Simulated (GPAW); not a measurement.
# Collinear magnetic orders of Fe3 Ag7 Fe3 001 with GPAW, part 2 of 2

Does Fe3 Ag7 Fe3 001 prefer parallel or opposed moments, or none?

GPAW 26.7.0; PBE; plane waves with GPAW's PAW setups, scalar-relativistic.

So far. Step 2 (Order 1, typed as ferro ++++++): After 45 cycles the largest moment stands at 2.94 μB.

**3. Start 2: antiferro +++---**

Reversing part of the moments tests the sign of the couplings between them.

order2.py reads:

```python
import json
import numpy as np
from ase import Atoms
from ase.parallel import paropen, parprint
from gpaw import GPAW

atoms = Atoms(['Fe', 'Fe', 'Fe', 'Ag', 'Ag', 'Ag', 'Ag', 'Ag', 'Ag', 'Ag', 'Fe', 'Fe', 'Fe'],
    cell=[[2.889238, 0.0, 0.0],
         [0.0, 2.889238, 0.0],
         [0.0, 0.0, 33.365172]],
    scaled_positions=[[0.0, 0.0, 0.179828],
         [0.5, 0.5, 0.222195],
         [0.0, 0.0, 0.264561],
         [0.5, 0.5, 0.316352],
         [0.0, 0.0, 0.377568],
         [0.5, 0.5, 0.438784],
         [0.0, 0.0, 0.5],
         [0.5, 0.5, 0.561216],
         [0.0, 0.0, 0.622432],
         [0.5, 0.5, 0.683648],
         [0.0, 0.0, 0.735439],
         [0.5, 0.5, 0.777805],
         [0.0, 0.0, 0.820172]],
    pbc=True,
    magmoms=[2.6, 2.6, 2.6, 0.0, 0.0, 0.0, 0.0, 0.0, 0.0, 0.0, -2.6, -2.6, -2.6])
atoms.calc = GPAW(mode={'name': 'pw', 'ecut': 450},
    xc='PBE',
    kpts={'size': (20, 20, 1), 'gamma': True},
    occupations={'name': 'fermi-dirac', 'width': 0.05},
    convergence={'density': 1e-05, 'energy': 1e-05},
    maxiter=200,
    mixer={'name': 'pulay', 'beta': 0.03, 'nmaxold': 8, 'weight': 100},
    symmetry={'tolerance': 1e-4},
    txt='order2.txt')
e = atoms.get_potential_energy(force_consistent=True)
res = {'free_energy': e, 'energy_sigma0': atoms.get_potential_energy(), 'fermi_energy': atoms.calc.get_fermi_level()}
res['moments'] = atoms.get_magnetic_moments().tolist()
res['total'] = atoms.get_magnetic_moment()
parprint('site moments (muB):', np.round(res['moments'], 3))
parprint(f"total moment: {res['total']:.3f} muB")
parprint(f'free energy: {e:.6f} eV')
atoms.calc.write('order2.gpw')
with paropen('results.json', 'w') as f:
    json.dump(res, f)
```

On the command line:

```
$ OMP_NUM_THREADS=1 mpirun -n 8 gpaw python order2.py > order2.log
```

Numbers of over 12 decimals in the logs are rounded to 6 here.

Log:

```text
site moments (muB): [ 2.946  2.411  2.738  0.037 -0.003 -0.     0.     0.     0.003 -0.037
 -2.738 -2.411 -2.946]
total moment: 0.000 muB
free energy: -70.218336 eV

--- order2.txt ---
Input parameters:
  mode=PW(ecut=450),
  convergence={'density': 1e-05, 'energy': 1e-05},
  kpts=MonkhorstPack(size=(20, 20, 1), gamma=True),
  maxiter=200,
  mixer=Pulay(name='pulay', nmaxold=8, beta=0.03, weight=100, sigma=0.015, g_ss=None),
  occupations=Occupations(name='fermi-dirac', width=0.05),
  symmetry=Symmetry(tolerance=0.0001),
  xc=XC(name='PBE')

Diagonalizing LCAO Hamiltonian
Converting LCAO to pw mode
   .------.
  /|      |
 * |      |
 | |      |
 | |      |
 | |      |
 | |      |
 | |      |
 | |      |
 Fe|      |
 | | Fe   |
 | |      |
 | |      |
 Fe|      |
 | | Ag   |
 | |      |
 | |      |
 Ag|      |
 | |      |
 | | Ag   |
 | |      |
[...]
Ag|      |
[...]
| | Ag   |
[...]
Ag|      |
 | | Ag   |
 | |      |
 | |      |
 Fe|      |
 | | Fe   |
 | |      |
 | |      |
 Fe|      |
 | |      |
 | |      |
 | |      |
 | |      |
 | .------.
 |/      /
 *------*

Atoms  # Å, Bohr magnetons
|    | symbol |        x |        y |         z |    initial magnetic moments |
|----|--------|----------|----------|-----------|-----------------------------|
|  0 |     Fe | 0.000000 | 0.000000 |  5.999992 | ( 0.0000,  0.0000,  2.6000) |
|  1 |     Fe | 1.444619 | 1.444619 |  7.413574 | ( 0.0000,  0.0000,  2.6000) |
|  2 |     Fe | 0.000000 | 0.000000 |  8.827123 | ( 0.0000,  0.0000,  2.6000) |
|  3 |     Ag | 1.444619 | 1.444619 | 10.555139 | ( 0.0000,  0.0000,  0.0000) |
|  4 |     Ag | 0.000000 | 0.000000 | 12.597621 | ( 0.0000,  0.0000,  0.0000) |
|  5 |     Ag | 1.444619 | 1.444619 | 14.640104 | ( 0.0000,  0.0000,  0.0000) |
|  6 |     Ag | 0.000000 | 0.000000 | 16.682586 | ( 0.0000,  0.0000,  0.0000) |
|  7 |     Ag | 1.444619 | 1.444619 | 18.725068 | ( 0.0000,  0.0000,  0.0000) |
|  8 |     Ag | 0.000000 | 0.000000 | 20.767551 | ( 0.0000,  0.0000,  0.0000) |
|  9 |     Ag | 1.444619 | 1.444619 | 22.810033 | ( 0.0000,  0.0000,  0.0000) |
| 10 |     Fe | 0.000000 | 0.000000 | 24.538049 | ( 0.0000,  0.0000, -2.6000) |
| 11 |     Fe | 1.444619 | 1.444619 | 25.951598 | ( 0.0000,  0.0000, -2.6000) |
| 12 |     Fe | 0.000000 | 0.000000 | 27.365180 | ( 0.0000,  0.0000, -2.6000) |

Unit cell  # Å
| periodic |        x |        y |         z |   lengths |    angles |
|----------|----------|----------|-----------|-----------|-----------|
|      yes | 2.889238 | 0.000000 |  0.000000 |  2.889238 | 90.000000 |
|      yes | 0.000000 | 2.889238 |  0.000000 |  2.889238 | 90.000000 |
|      yes | 0.000000 | 0.000000 | 33.365172 | 33.365172 | 90.000000 |

Number of symmetries: 8

BZ-sampling:
  Number of BZ points: 400
  Number of IBZ points: 66

  Monkhorst-Pack size: [20, 20, 1]
  Monkhorst-Pack shift: [0.025, 0.025, 0.0]

Plane wave coefficients: 6097
Cutoff: 450.000000 eV

Spin-components: 2 (collinear spins)
Bands:           105
Projectors:      78
Spin-degeneracy: 1
Datatype:        complex128

Parallelization:
  kpt:    8
  domain: 1
  band:   1

Density:
  Valence electrons: 167.0
  Components: 2
  Grid points: [ 15  15 168]
  Charge: 0.0  # |e|

Potential:
  Grid points: [ 15  15 168]

[... setups left out ...]
Reference energy: -1219901.512076  # eV

eigensolver:
  PPCG
  Converge bands: occupied
  niter=2

density mixing:
  Pulay-Mixer
  Linear mixing parameters: 0.03
  Old densities: 8
  Fourier metric: weight=100, sigma=0.015

occupation numbers:
  Fermi-Dirac:
    width: 0.0500  # eV

poisson solver:
  ecut: 3600.000000  # eV

xc functional:
  name: PBE with 2 nearest neighbor stencil

convergence criteria:
- Maximum integral of absolute [dens]ity change: 1e-05 electrons / valence electron
- Maximum [total energy] change in last 3 cyles: 1e-05 eV / valence electron
- Maximum integral of absolute [eigenst]ate change: 4e-08 eV^2 / valence electron
maximum number of iterations: 200

SCF iterations
|iter     |      energy | eigst |  dens |  magmom |
|---------|-------------|-------|-------|---------|
|iter:   1|       0s | -116.797018 | +0.11 |       |  +0.0000|
|iter:   2|      19s | -519.118315 | +1.68 | -0.49 |  +0.0000|
|iter:   3|      37s | -135.433855 | +1.00 | -0.42 |  -0.0000|
|iter:   4|      54s |  -77.070798 | +0.21 | -0.72 |  -0.0000|
|iter:   5|      72s |  -78.035084 | -0.61 | -1.06 |  +0.0000|
|iter:   6|      90s |  -71.246599 | -1.36 | -1.08 |  -0.0000|
|iter:   7|     108s |  -72.224518 | -1.78 | -1.21 |  -0.0000|
|iter:   8|     126s |  -75.563422 | -1.42 | -1.23 |  +0.0000|
|iter:   9|     144s |  -77.022458 | -2.57 | -1.07 |  +0.0001|
|iter:  10|     162s |  -70.324755 | -1.99 | -1.00 |  +0.0005|
[... 40 iterations left out ...]
|iter:  51|     865s |  -70.179141c| -7.84c| -4.45 |  -0.0000|
|iter:  52|     874s |  -70.179144c| -8.07c| -4.54 |  -0.0000|
|iter:  53|     882s |  -70.179145c| -8.44c| -4.60 |  -0.0000|
|iter:  54|     891s |  -70.179146c| -8.31c| -4.64 |  -0.0000|
|iter:  55|     900s |  -70.179147c| -8.63c| -4.71 |  +0.0000|
|iter:  56|     909s |  -70.179148c| -8.49c| -4.77 |  +0.0000|
|iter:  57|     917s |  -70.179150c| -8.28c| -4.85 |  +0.0000|
|iter:  58|     926s |  -70.179150c| -8.73c| -4.97 |  +0.0000|
|iter:  59|     935s |  -70.179149c| -9.10c| -4.99 |  +0.0000|
|iter:  60|     943s |  -70.179149c| -9.46c| -5.04c|  +0.0000|

Converged in 60 steps
Energy contributions relative to reference atoms: (reference = -1219901.512076)

Energy contributions:
  Kinetic:          51.104858
  Coulomb:         -49.766893
  Zero:              2.096214
  External:          0.000000
  Xc:              -73.574143
  Entropy:          -0.078372
  Spinorbit:         0.000000
  ----------------------------
  Free energy:     -70.218336
  Extrapolated:    -70.179149

dipole moment: (-55.190752, -55.190752, -0.000957)  # |e|*Ang

Total magnetic moment: (0.000000, 0.000000, 0.000000)

Local magnetic moments
|        x |        y |         z |
|----------|----------|-----------|
| 0.000000 | 0.000000 |  2.945940 |  # Fe   0
| 0.000000 | 0.000000 |  2.410701 |  # Fe   1
| 0.000000 | 0.000000 |  2.737547 |  # Fe   2
| 0.000000 | 0.000000 |  0.037126 |  # Ag   3
| 0.000000 | 0.000000 | -0.002869 |  # Ag   4
| 0.000000 | 0.000000 | -0.000264 |  # Ag   5
| 0.000000 | 0.000000 |  0.000000 |  # Ag   6
| 0.000000 | 0.000000 |  0.000265 |  # Ag   7
| 0.000000 | 0.000000 |  0.002869 |  # Ag   8
| 0.000000 | 0.000000 | -0.037126 |  # Ag   9
| 0.000000 | 0.000000 | -2.737548 |  # Fe  10
| 0.000000 | 0.000000 | -2.410701 |  # Fe  11
| 0.000000 | 0.000000 | -2.945940 |  # Fe  12

Fermi level: 4.986
Eigenvalues  # (at kpt = [-0.000, -0.000, 0.000])
| band index |      eig [eV] | occ [0-1] |      eig [eV] | occ [0-1] |
|------------|---------------|-----------|---------------|-----------|
|          0 |       -50.886 |     1.000 |       -50.886 |     1.000 |
|        ... |               |           |               |           |
|         78 |         3.774 |     1.000 |         3.774 |     1.000 |
|         79 |         4.048 |     1.000 |         4.048 |     1.000 |
|         80 |         4.048 |     1.000 |         4.048 |     1.000 |
|         81 |         4.222 |     1.000 |         4.222 |     1.000 |
|         82 |         4.370 |     1.000 |         4.370 |     1.000 |
|         83 |         4.727 |     0.994 |         4.727 |     0.994 |
|         84 |         4.806 |     0.973 |         4.806 |     0.973 |
|         85 |         4.806 |     0.973 |         4.806 |     0.973 |
|         86 |         5.069 |     0.159 |         5.069 |     0.159 |
|         87 |         5.251 |     0.005 |         5.251 |     0.005 |
|         88 |         5.330 |     0.001 |         5.330 |     0.001 |
|         89 |         5.330 |     0.001 |         5.330 |     0.001 |
|         90 |         5.697 |     0.000 |         5.697 |     0.000 |
|         91 |         5.996 |     0.000 |         5.996 |     0.000 |
|         92 |         6.040 |     0.000 |         6.040 |     0.000 |
|         93 |         6.331 |     0.000 |         6.331 |     0.000 |
|        ... |               |           |               |           |
|        104 |        14.212 |     0.000 |        14.212 |     0.000 |

No gap
No difference between direct/indirect transitions
```

Wall time 16 min (8 MPI ranks of Arm Neoverse V2, shared host); peak memory 3.6 GiB; 2.2 h of CPU time.

Spin moment in the augmentation sphere by atom:

```tsv
atom	spin moment in the augmentation sphere (μB)
Fe1	2.95
Fe2	2.41
Fe3	2.74
Ag4	0.04
Ag5	0.00
Ag6	0.00
Ag7	0.00
Ag8	0.00
Ag9	0.00
Ag10	-0.04
Fe11	-2.74
Fe12	-2.41
Fe13	-2.95
```

This step gave:

| Quantity | Value |
| --- | --- |
| magnetization | 0 μB |
| final state | antiferromagnetic |

It lies level with the first start, and its largest moment is 2.95 μB against 2.94 μB.

**4. Ranking**

These are free energies at a smearing of 0.05 eV, so its entropy term is in the differences. They are divided by the number of seeded atoms, so that cells of unlike size compare.

Orders:

```tsv
start	final state	typed order kept	energy over the lowest (meV a seeded atom)	largest site moment (μB)	net moment (μB a primitive cell)	mesh matched	CPU time (s)
ferro ++++++	ferromagnetic	yes	0.01219	2.943	16.54	yes	6488
antiferro +++---	antiferromagnetic	yes	0	2.946	0	yes	7782
```

**5. Summary of results**

| Quantity | Value |
| --- | --- |
| lowest state found | antiferromagnetic (typed antiferro +++---) |
| largest site moment | 2.95 μB |
| next state | ferromagnetic, 0.0122 meV a seeded atom higher |

What this shows: The lowest state found is antiferromagnetic, reached from the start antiferro +++---, with moments up to 2.95 μB. The two lowest states lie so close that the mesh, the functional or spin–orbit coupling could swap them. This is the lowest of 2 finished starts, no proof of the ground state.

[Logs and program files are shortened in this print: banners, set-up blocks, solver, clock and traceback lines can be left out without a mark of their own.]

[Logs are printed without paths, hosts, clocks, repeated set-up lines and the standing remarks that a program may print on its own settings, such as how far it seeks lower states.]

[Hosts, paths, dates, database ids (printed as entryN), source tags and the programs' standing remarks are cut or masked in the printed files.]

[Where a cell is said to come from a database of computed structures, the database is the Materials Project.]
